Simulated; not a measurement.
# ZrPbO3 (model cell, started as cubic perovskite with Zr in the octahedra): following an unstable mode

Wanted: the energy along a soft mode of ZrPbO3 (model cell, started as cubic perovskite with Zr in the octahedra) and the structure at the end.

Calculated with an electronic-structure code; DFT LDA, scalar-relativistic, plane waves, PAW; PAW set soft_1.

**1. Starting point**

Symmetry: Pm-3m, No. 221, cubic system. The conventional cell has a = 4.108 Å, b = 4.108 Å, c = 4.108 Å, α = 90.00°, β = 90.00°, γ = 90.00°. Pb has 12 O at 2.91 Å nearest. Zr has 6 O at 2.05 Å nearest. Nearest to O lie 2 Zr at 2.05 Å. Farther neighbours and most contacts between anions are not listed.

As a file:

```cif
data_structure
_symmetry_space_group_name_H-M 'Pm-3m'
_symmetry_Int_Tables_number 221
_cell_length_a 4.1084
_cell_length_b 4.1084
_cell_length_c 4.1084
_cell_angle_alpha 90.000
_cell_angle_beta 90.000
_cell_angle_gamma 90.000
_cell_volume 69.35
loop_
_atom_site_label
_atom_site_type_symbol
_atom_site_symmetry_multiplicity
_atom_site_Wyckoff_symbol
_atom_site_fract_x
_atom_site_fract_y
_atom_site_fract_z
_atom_site_occupancy
Pb1 Pb 1 a 0.00000 0.00000 0.00000 1
Zr1 Zr 1 b 0.50000 0.50000 0.50000 1
O1 O 3 c 0.50000 0.50000 0.00000 1
```

**2. Phonons on a q mesh**

The cell comes from relaxations at this level that are not shown. Stability and thermal properties need the whole zone. Linear response on a 4×4×4 q mesh gives force constants as far as a supercell of that size would, and the tensors from the zone-centre run are typed in so that the long-range dipole term is interpolated apart.

The input, input.yaml:

```yaml
crystal:
  lattice:
    - [4.108431557, 0.0, 0.0]
    - [0.0, 4.108431557, 0.0]
    - [0.0, 0.0, 4.108431557]
  atoms:
    - { symbol: Pb, position: [0.0, 0.0, 0.0] }
    - { symbol: Zr, position: [0.5, 0.5, 0.5] }
    - { symbol: O, position: [0.5, 0.5, 0.0] }
    - { symbol: O, position: [0.5, 0.0, 0.5] }
    - { symbol: O, position: [0.0, 0.5, 0.5] }
kpoints:
  mp_grid: { grid: [12, 12, 12] }
hamiltonian:
  xc: lda
  pseudopotentials: { kind: paw, paw: { folder: soft_1 }, xc_functional: pbe }
scf:
  occupations: { method: fixed }
output:
  eigenvalues: true
phonons:
  method: dfpt
  qmesh: [4, 4, 4]
  temperatures: { t_max: 1000, t_step: 50 }
  qpath:
    path:
      - [[0.0, 0.0, 0.0], [0.0, 0.5, 0.0], [0.5, 0.5, 0.0], [0.0, 0.0, 0.0], [0.5, 0.5, 0.5], [0.0, 0.5, 0.0]]
      - [[0.5, 0.5, 0.5], [0.5, 0.5, 0.0]]
    npoints: 10
  non_analytic_term:
    high_frequency_dielectric_tensor: [[6.9289, 0.0, 0.0], [0.0, 6.9289, 0.0], [0.0, 0.0, 6.9289]]
    born_effective_charges:
      - { species: Pb, tensor: [[3.9224, 0.0, 0.0], [0.0, 3.9224, 0.0], [0.0, 0.0, 3.9224]] }
      - { species: Zr, tensor: [[5.9156, 0.0, 0.0], [0.0, 5.9156, 0.0], [0.0, 0.0, 5.9156]] }
      - { species: O, tensor: [[-2.4858, 0.0, 0.0], [0.0, -2.4858, 0.0], [0.0, 0.0, -4.8664]] }
      - { species: O, tensor: [[-2.4858, 0.0, 0.0], [0.0, -4.8664, 0.0], [0.0, 0.0, -2.4858]] }
      - { species: O, tensor: [[-4.8664, 0.0, 0.0], [0.0, -2.4858, 0.0], [0.0, 0.0, -2.4858]] }
    source: "zone-centre run at this cell"
```

The run is started by

```bash
dft run input.yaml --threads 4 --pin off --max-ram 16384MiB --backend cpu --events-out ev --progress --plain --runs-dir out
```

Numbers of over 12 decimals in the logs are rounded to 6 here.

The program printed:

```text
Engine: dft, aarch64-unknown-linux-gnu
Pseudopotentials: kind: paw
Pseudopotential: Pb, paw, valence charge 14, recommended cutoff 420 eV (normal), soft_1/Pb.paw
Pseudopotential: Zr, paw, valence charge 12, recommended cutoff 420 eV (normal), soft_1/Zr.paw
Pseudopotential: O, paw, valence charge 6, recommended cutoff 420 eV (normal), soft_1/O.paw
Functional definition: SPW92
  exchange = slater_x
  correlation = pw_c
Crystal: 5 atoms, lattice volume = 69.347 Å³
Basis set: ecut = 420 eV, 1357 PW (Γ), exchange–correlation on 60×60×60 points (8 copies of the dense FFT grid, shifted against one another)
Bands: 27, of which v1, the nominal top of the filled ones, is band 22 counted from 1 (21 counted from 0)
Symmetry: 48 space group operations
k-points: 84 of 1728
Non-local potential: Pb, projectors of the file, l = 0: 2, l = 1: 2, l = 2: 2, l = 3: 1
Non-local potential: Zr, projectors of the file, l = 0: 3, l = 1: 2, l = 2: 2, l = 3: 1
Non-local potential: O, projectors of the file, l = 0: 2, l = 1: 2, l = 2: 1
PAW form: soft (Blöchl's): semilocal exchange-correlation on the pseudo side does not see the compensation charge
PAW frozen core: Pb, regenerated for the run's functional, and the local potential with it (the file was generated under x = pbe(κ = 0.804, μ = 0.219515), c = pbe(β = 0.066725))
PAW frozen core: Zr, regenerated for the run's functional, and the local potential with it (the file was generated under x = pbe(κ = 0.804, μ = 0.219515), c = pbe(β = 0.066725))
PAW frozen core: O, regenerated for the run's functional, and the local potential with it (the file was generated under x = pbe(κ = 0.804, μ = 0.219515), c = pbe(β = 0.066725))
PAW one-centre angular grid: Pb, 590 points (default); XC on 64 Gauss nodes
PAW one-centre angular grid: Zr, 590 points (default); XC on 64 Gauss nodes
PAW one-centre angular grid: O, 110 points (default); XC on 64 Gauss nodes
Initial density: superposition of atomic densities (chi_scale 0.1, normalization cell, long waves kept (reshape's long-wave potential 0.00 eV rms))
Initial wavefunctions: pseudopotential atomic-orbital guess
Functional: x = slater, c = lda
SCF iter   1: F=—  HF=-17353.761290 eV  |F-HF|=—  |Δ(HF+E_count)|=         —  Δρ=5.74e-2  dr2=4.06e0  ethr=3.10e-3  ⟨swp⟩=4.5  Hψ=8355  notcnv=0  defer=205
preconditioner: auto → Resta (q_TF=auto, 2.529 Å⁻¹)  ε∞=4.4  [insulator: Δε(μ)=2.468 eV  Ē_g=15.656 eV  n_scr=18 (ndim 8)  ℏωp=28.9 eV  f_vac=0.000  ε∞_Penn≈4.4]
SCF iter   2: F=—  HF=-17352.718992 eV  |F-HF|=—  |Δ(HF+E_count)|=    1.04e0  Δρ=3.27e-2  dr2=1.18e0  ethr=3.10e-3  ⟨swp⟩=3.2  Hψ=4682  notcnv=0  defer=163
SCF iter   3: F=—  HF=-17352.307646 eV  |F-HF|=—  |Δ(HF+E_count)|=   4.11e-1  Δρ=1.63e-2  dr2=2.03e-1  ethr=2.69e-3  ⟨swp⟩=2.9  Hψ=4128  notcnv=0  defer=196
SCF iter   4: F=—  HF=-17352.259142 eV  |F-HF|=—  |Δ(HF+E_count)|=   4.85e-2  Δρ=4.53e-3  dr2=8.39e-3  ethr=4.62e-4  ⟨swp⟩=2.7  Hψ=3663  notcnv=0  defer=240
SCF iter   5: F=—  HF=-17352.257696 eV  |F-HF|=—  |Δ(HF+E_count)|=   1.45e-3  Δρ=6.90e-4  dr2=4.45e-4  ethr=1.91e-5  ⟨swp⟩=2.1  Hψ=3627  notcnv=0  defer=242
SCF iter   6: F=—  HF=-17352.257645 eV  |F-HF|=—  |Δ(HF+E_count)|=   5.07e-5  Δρ=2.00e-4  dr2=2.91e-5  ethr=1.01e-6  ⟨swp⟩=2.5  Hψ=3489  notcnv=0  defer=239
SCF iter   7: F=—  HF=-17352.257642 eV  |F-HF|=—  |Δ(HF+E_count)|=   3.24e-6  Δρ=4.08e-5  dr2=1.38e-6  ethr=6.61e-8  ⟨swp⟩=2.1  Hψ=3106  notcnv=0  defer=192
SCF iter   8: F=—  HF=-17352.257641 eV  |F-HF|=—  |Δ(HF+E_count)|=   1.31e-6  Δρ=4.37e-6  dr2=1.37e-8  ethr=3.13e-9  ⟨swp⟩=2.0  Hψ=3230  notcnv=0  defer=99
SCF iter   9: F=—  HF=-17352.257641 eV  |F-HF|=—  |Δ(HF+E_count)|=   1.43e-9  Δρ=9.10e-7  dr2=5.37e-10  ethr=3.12e-11  ⟨swp⟩=2.0  Hψ=3606  notcnv=0  defer=99
SCF iter  10: F=—  HF=-17352.257641 eV  |F-HF|=—  |Δ(HF+E_count)|=  1.09e-10  Δρ=1.25e-7  dr2=1.09e-11  ethr=1.22e-12  ⟨swp⟩=1.5  Hψ=2591  notcnv=0  defer=99
SCF iter  11: F=-17352.257641 eV  HF=-17352.257641 eV  |F-HF|=0.00e0  |Δ(HF+E_count)|=  3.64e-12  Δρ=2.11e-8  dr2=2.06e-13  ethr=1.00e-12  ⟨swp⟩=11.6  Hψ=12885  notcnv=0
SCF 1 converged in 11 iterations: F = -17352.257641 eV  dr2 = 2.06e-13
  greatest PAW one-centre occupation: 0.995 electrons in one spin orbital (limit 2), on the Zr atom at site 1 (counted from 0), in its partial waves of l = 0
NSCF: frozen V_eff on 84 k-points
NSCF: frozen V_eff on 343 k-points
DFPT response loops at q = (0, 0, 0) (fractional): preconditioner auto → none (the input reference at scf.mixing.eps_inf says where Resta's filter doesn't serve); β = 0.50; Broyden in place of MSR1
NSCF: frozen V_eff on 1176 k-points
DFPT response loops at q = (0, 0, 0.25) (fractional): preconditioner auto → Resta (q_TF=auto, 2.529 Å⁻¹)  ε∞=5.0 (no band partly filled); β = 1.00, the filter's whole step (`scf.mixing.beta` (0.50) is not read by the response loops at its default; to damp them type it under 1.00, their step now; it binds the ground state too); Broyden in place of MSR1
NSCF: frozen V_eff on 686 k-points
DFPT response loops at q = (0, 0, -0.5) (fractional): mixed as the last ones told, above
NSCF: frozen V_eff on 2016 k-points
DFPT response loops at q = (0, 0.25, 0.25) (fractional): mixed as the last ones told, above
NSCF: frozen V_eff on 1176 k-points
DFPT response loops at q = (0, 0.25, -0.5) (fractional): mixed as the last ones told, above
NSCF: frozen V_eff on 686 k-points
DFPT response loops at q = (0, -0.5, -0.5) (fractional): mixed as the last ones told, above
NSCF: frozen V_eff on 3456 k-points
DFPT response loops at q = (0.25, 0.25, 0.25) (fractional): mixed as the last ones told, above
NSCF: frozen V_eff on 2016 k-points
DFPT response loops at q = (0.25, 0.25, -0.5) (fractional): mixed as the last ones told, above
NSCF: frozen V_eff on 1176 k-points
DFPT response loops at q = (0.25, -0.5, -0.5) (fractional): mixed as the last ones told, above
NSCF: frozen V_eff on 686 k-points
DFPT response loops at q = (-0.5, -0.5, -0.5) (fractional): mixed as the last ones told, above
SCF converged after 11 iterations
Free energy (F): -17352.257641 eV
Harris-Foulkes:  -17352.257641 eV  (|F-HF|=0.00e0)
Internal energy: -17352.257641 eV  (E = F + TS)
E sigma→0 (E₀):  -17352.257641 eV
Fermi energy:    9.786113 eV
--- Per-component energies (eV) ---
  E_band       = -110.516276
  E_kinetic    = 1113.215504
  E_local      = -2391.420308  (includes V_loc(G=0)·N_el)
  E_nonlocal   = 548.242943
  E_hartree    = 855.115358
  E_xc         = -572.310982
  E_vxc        = -596.719399  (∫ρ·V_xc dr)
  E_paw        = -13398.300134  (= ΣΔE_a)
  E_vpaw       = -494.068081  (= ΣTr[D̂ρ^β])
  E_aug_tail   = 0.002343  (compensation charges beyond the density's cutoff)
  E_ewald      = -3507.385905
  E_core_change = 0.583541  (= ΣΔE_core)
  E_smearing   = -0.000000  (= −TS)
  E_closure    = 0.000000  (closes the sum)
  Σ components = -17352.257641   (vs F -17352.257641, Δ=0.00e0)
--- Band table (eV; the first three rows and the last of 84) ---
  k-point 0: bands = [... 18 lower, 8.6921, 9.4279, 9.4279, 9.4279, 13.5092, 13.5092, 13.5092, 16.3548, ... 1 higher]
  k-point 1: bands = [... 18 lower, 8.6745, 9.2114, 9.4125, 9.4125, 13.5120, 13.6604, 13.6604, 15.9185, ... 1 higher]
  k-point 2: bands = [... 18 lower, 8.6271, 8.7801, 9.3865, 9.3865, 13.5198, 14.0505, 14.0505, 15.0317, ... 1 higher]
  k-point 83: bands = [... 18 lower, 6.2055, 9.7360, 9.7360, 9.7360, 15.5405, 15.5405, 15.5405, 17.2421, ... 1 higher]
--- Phonons (Γ-DFPT): 4 representative perturbations + reference (Σ response iterations 13) ---
  ASR residual: 9.928e-6 → 0.000e0 eV/Å²; symmetrization residual: 2.023e-6 eV/Å²
  ASR residual per site (eV/Å²): 3.27e-6 5.32e-6 9.93e-6 9.93e-6 9.93e-6
  Γ frequencies (cm⁻¹): -143.31 -143.31 -143.31 0.00 0.00 0.00 27.72 27.72 27.72 152.58 152.58 152.58 575.33 575.33 575.33
--- Phonons (arbitrary-q DFPT): 10 irreducible q on the 4×4×4 mesh ---
  q = [0.0000, 0.0000, 0.0000] (star 1, of the zone-centre solve; hermiticity 2.35e-7, symmetrization 6.06e-13): -143.31 -143.31 -143.31 -0.00 0.00 0.00 27.72 27.72 27.72 152.58 152.58 152.58 575.33 575.33 575.33
  q = [0.0000, 0.0000, 0.2500] (star 6, 9 solved perturbations in 4536 linear systems a pass and spin channel, the states on 588 of 1728 k-point pairs; hermiticity 1.95e-7, symmetrization 1.62e-13): -104.58 -104.58 28.37 28.37 74.76 87.41 118.29 118.29 157.30 157.30 169.66 348.49 573.40 573.40 747.36
  q = [0.0000, 0.0000, -0.5000] (star 3, 9 solved perturbations in 2646 linear systems a pass and spin channel, the states on 343 of 1728 k-point pairs; hermiticity 1.53e-7, symmetrization 1.46e-13): -58.62 -58.62 35.05 35.05 92.44 114.73 134.49 134.49 190.15 190.15 211.45 381.54 571.01 571.01 773.02
  q = [0.0000, 0.2500, 0.2500] (star 12, 9 solved perturbations in 7686 linear systems a pass and spin channel, the states on 1008 of 1728 k-point pairs; hermiticity 2.09e-7, symmetrization 2.31e-13): -133.35 -79.89 -68.11 18.02 93.59 105.66 145.86 151.67 162.51 217.83 244.61 348.06 571.08 609.63 777.92
  q = [0.0000, 0.2500, -0.5000] (star 12, 15 solved perturbations on 588 of 1728 k-point pairs; hermiticity 1.90e-7, symmetrization 8.51e-15): -134.04 -70.39 -68.25 -41.54 108.87 123.49 155.32 163.90 199.55 245.25 282.56 367.59 568.42 615.44 801.40
  q = [0.0000, -0.5000, -0.5000] (star 3, 9 solved perturbations in 2646 linear systems a pass and spin channel, the states on 343 of 1728 k-point pairs; hermiticity 1.76e-7, symmetrization 7.15e-14): -187.26 -99.48 -99.48 -17.90 116.79 139.01 139.01 207.95 207.95 314.08 314.08 353.40 565.54 629.82 827.51
  q = [0.2500, 0.2500, 0.2500] (star 8, 4 solved perturbations in 4536 linear systems a pass and spin channel, the states on 1728 of 1728 k-point pairs; hermiticity 1.46e-7, symmetrization 2.56e-13): -121.71 -115.78 -115.78 -11.88 -11.88 27.14 215.41 215.41 217.06 247.93 247.93 338.99 605.51 605.51 803.85
  q = [0.2500, 0.2500, -0.5000] (star 12, 9 solved perturbations in 7686 linear systems a pass and spin channel, the states on 1008 of 1728 k-point pairs; hermiticity 2.00e-7, symmetrization 1.27e-13): -143.18 -119.58 -93.44 -55.81 -51.80 40.70 214.85 228.20 258.41 264.61 282.14 350.09 601.43 615.99 823.73
  q = [0.2500, -0.5000, -0.5000] (star 6, 9 solved perturbations in 4536 linear systems a pass and spin channel, the states on 588 of 1728 k-point pairs; hermiticity 1.38e-7, symmetrization 2.99e-13): -190.06 -135.10 -135.10 -40.69 -40.69 -33.80 227.16 263.89 263.89 310.58 310.58 327.97 603.12 624.74 843.51
  q = [-0.5000, -0.5000, -0.5000] (star 1, 4 solved perturbations in 931 linear systems a pass and spin channel, the states on 343 of 1728 k-point pairs; hermiticity 2.07e-8, symmetrization 2.65e-13): -192.97 -192.97 -192.97 -55.14 -55.14 -55.14 296.16 296.16 296.16 302.67 302.67 302.67 619.61 619.61 857.66
  sum rule: each row above includes the acoustic sum rule's correction from the zone centre's row sums; it moved no ω² by more than (0.41 cm⁻¹)²
  mesh force constants: q→R imaginary residual 1.43e-18; ASR residual 9.928e-6 → 0.000e0 eV/Å²; symmetrization residual 2.487e-14 eV/Å²
  interpolated dispersion: 63 rows × 15 modes
  density of states and harmonic sums: on the 16×16×16 q-mesh, interpolated from the force constants of a 4×4×4 supercell (with the dipole–dipole term of supplied tensors)
  largest difference from the sums on the solved wave vectors: F 4.42e-2 eV, S 6.28e-5 and C_V 1.88e-5 eV/K
  zero-point energy: 0.220577 eV/cell   skipped modes (ω ≤ 0): 642, of them read as no rigid motion or as one in doubt: 639 (3.878e0 modes/cell left out, lowest -192.97 cm⁻¹)   left out of the sums: 2.59e-1 of the cell's modes: C_V's classical limit lies that fraction below 3 k_B per atom; for a crystal, a wire or a layer, F and S can be off by more, and a phonons.interpolated_qmesh denser along its periods is the remedy for the sampling
```

Wall time 40 min (4 threads of Arm Neoverse V1, shared host); peak memory 6.9 GiB.

This step gave:

```yaml
gap_on_the_k_mesh: 2.365 eV
volume_per_atom: 13.87 Å³
sum_rule_residual_before_enforcement: 9.93e-6 eV/Å²
lowest_frequency_on_the_path: -193.0 cm⁻¹
point_group: m-3m
highest_frequency_on_the_path_or_at_a_solved_wavevector: 857.7 cm⁻¹
highest_optical_mode_at_the_zone_centre_no_lo_to_term: 575.3 cm⁻¹
lowest_optical_zone_centre_mode: -143.3 cm⁻¹
lowest_mode_on_the_q_mesh_acoustic_modes_at_gamma_apart: -193.0 cm⁻¹
```

Frequencies (cm⁻¹) solved at each irreducible wavevector; negative means imaginary. Frequencies by wavevector, by row:

```csv
q in reciprocal lattice units,star,mode 1,mode 2,mode 3,mode 4,mode 13,mode 14,mode 15
0 0 0,1,-143.3,-143.3,-143.3,0,575.3,575.3,575.3
0 0 0.25,6,-104.6,-104.6,28.4,28.4,573.4,573.4,747.4
0 0 -0.5,3,-58.6,-58.6,35,35,571,571,773
0 0.25 0.25,12,-133.3,-79.9,-68.1,18,571.1,609.6,777.9
0 0.25 -0.5,12,-134,-70.4,-68.2,-41.5,568.4,615.4,801.4
0 -0.5 -0.5,3,-187.3,-99.5,-99.5,-17.9,565.5,629.8,827.5
0.25 0.25 0.25,8,-121.7,-115.8,-115.8,-11.9,605.5,605.5,803.9
0.25 0.25 -0.5,12,-143.2,-119.6,-93.4,-55.8,601.4,616,823.7
0.25 -0.5 -0.5,6,-190.1,-135.1,-135.1,-40.7,603.1,624.7,843.5
-0.5 -0.5 -0.5,1,-193,-193,-193,-55.1,619.6,619.6,857.7
```

Interpolated from a 4×4×4 q mesh, with the LO-TO term (at Γ the limit along the path; where Γ stands inside the path, tables give the limit on arrival). The phonon branches at the labelled points (cm⁻¹):

```csv
point,branch 1,branch 2,branch 3,branch 4,branch 12,branch 13,branch 14,branch 15
Γ,-143,-143,0,0,320,575,575,708
halfway,-105,-105,28,28,348,573,573,747
X,-59,-59,35,35,382,571,571,773
halfway,-134,-70,-68,-42,368,568,615,801
M,-187,-100,-100,-18,353,566,630,828
halfway,-133,-80,-68,18,348,571,610,778
Γ,-143,-143,0,0,320,575,575,708
halfway,-122,-116,-116,-12,339,606,606,804
R,-193,-193,-193,-55,303,620,620,858
halfway,-143,-120,-93,-56,350,601,616,824
X,-59,-59,35,35,382,571,571,773
jump to R,-193,-193,-193,-55,303,620,620,858
halfway,-190,-135,-135,-41,328,603,625,844
M,-187,-100,-100,-18,353,566,630,828
```

Symmetry leaves 10 wavevectors to solve. The lowest mode among them, the acoustic zeros apart, lies at q = (-0.5, -0.5, -0.5) and is imaginary, 193.0i cm⁻¹, so the energy falls along it.

**3. The mode frozen in, largest atomic shift 0 Å**

The mode followed lies at q = (-0.5, -0.5, -0.5) with frequency 193.0i cm⁻¹ and is 3-fold degenerate, the softest among the wavevectors solved. At small amplitude the distorted cell has space group no. 74 by a symmetry search on the positions. The undistorted cell that holds it gives the zero of energy on the same k mesh.

System of this step: ZrPbO3 (model cell, started as cubic perovskite with Zr in the octahedra). It takes space group Pm-3m (No. 221, cubic). The conventional cell has a = 4.108 Å, b = 4.108 Å, c = 4.108 Å, α = 90.00°, β = 90.00°, γ = 90.00°. Pb has 12 O at 2.91 Å nearest. Nearest to Zr lie 6 O at 2.05 Å. Nearest to O lie 2 Zr at 2.05 Å. Farther neighbours and most contacts between anions are not listed.

The input, input.yaml:

```yaml
crystal:
  lattice:
    - [4.108431557, 4.108431557, 0.0]
    - [4.108431557, 0.0, 4.108431557]
    - [4.108431557, 0.0, -4.108431557]
  atoms:
    - { symbol: Pb, position: [0.0, 0.0, 0.0] }
    - { symbol: Pb, position: [0.0, 0.5, 0.5] }
    - { symbol: Zr, position: [0.5, 0.25, 0.75] }
    - { symbol: Zr, position: [0.5, 0.75, 0.25] }
    - { symbol: O, position: [0.5, 0.0, 0.0] }
    - { symbol: O, position: [0.5, 0.5, 0.5] }
    - { symbol: O, position: [0.0, 0.5, 0.0] }
    - { symbol: O, position: [0.0, 0.0, 0.5] }
    - { symbol: O, position: [0.5, 0.0, 0.5] }
    - { symbol: O, position: [0.5, 0.5, 0.0] }
kpoints:
  mp_grid: { grid: [8, 8, 8] }
hamiltonian:
  xc: lda
  pseudopotentials: { kind: paw, paw: { folder: soft_1 }, xc_functional: pbe }
scf:
  occupations: { method: gaussian, width: 0.02 }
output:
  forces: true
  stress: true
  eigenvalues: true
```

The program printed:

```text
[...]
Crystal: 10 atoms, lattice volume = 138.694 Å³
Basis set: ecut = 420 eV, 2733 PW (Γ)
Bands: 54, of which v1, the nominal top of the filled ones, is band 44 counted from 1 (43 counted from 0)
Symmetry: 96 space group operations
[...]
k-points: 29 of 512
[...]
k-point 0: bands = [... 40 lower, 9.4278, 9.7359, 9.7359, 9.7359, 13.5091, 13.5091, 13.5091, 15.5405, ... 4 higher]
  k-point 1: bands = [... 40 lower, 9.3220, 9.6740, 9.6740, 9.6915, 13.6524, 13.6921, 13.6921, 15.0774, ... 4 higher]
  k-point 2: bands = [... 40 lower, 9.0587, 9.4956, 9.4956, 9.5671, 13.8944, 14.0993, 14.1662, 14.1662, ... 4 higher]
  k-point 28: bands = [... 40 lower, 9.1728, 9.1728, 9.3538, 9.3538, 13.2826, 13.2826, 14.6046, 14.6046, ... 4 higher]
[key lines of the parts left out:]
SCF converged after 7 iterations
Free energy (F): -34704.515210 eV
Fermi energy:    10.968769 eV
P = ⅓ Tr σ = -0.0028 GPa (-0.028 kbar)
```

Elapsed: 3.5 s, on 4 threads; peak memory 0.55 GiB; 13 s of CPU time.

Numbers from this step:

```
pressure                         : -0.002793 GPa
energy from the undistorted cell : 0 meV/atom
```

At this level the gap is 2.37 eV on the k-mesh of the self-consistent run, which can miss the band edges.

(Continued in part 2 of 2.)

[Logs are printed without paths, hosts, clocks, repeated set-up lines and the standing remarks that a program may print on its own settings, such as how far it seeks lower states.]

[Hosts, paths, dates, database ids (printed as entryN), source tags and the programs' standing remarks are cut or masked in the printed files.]
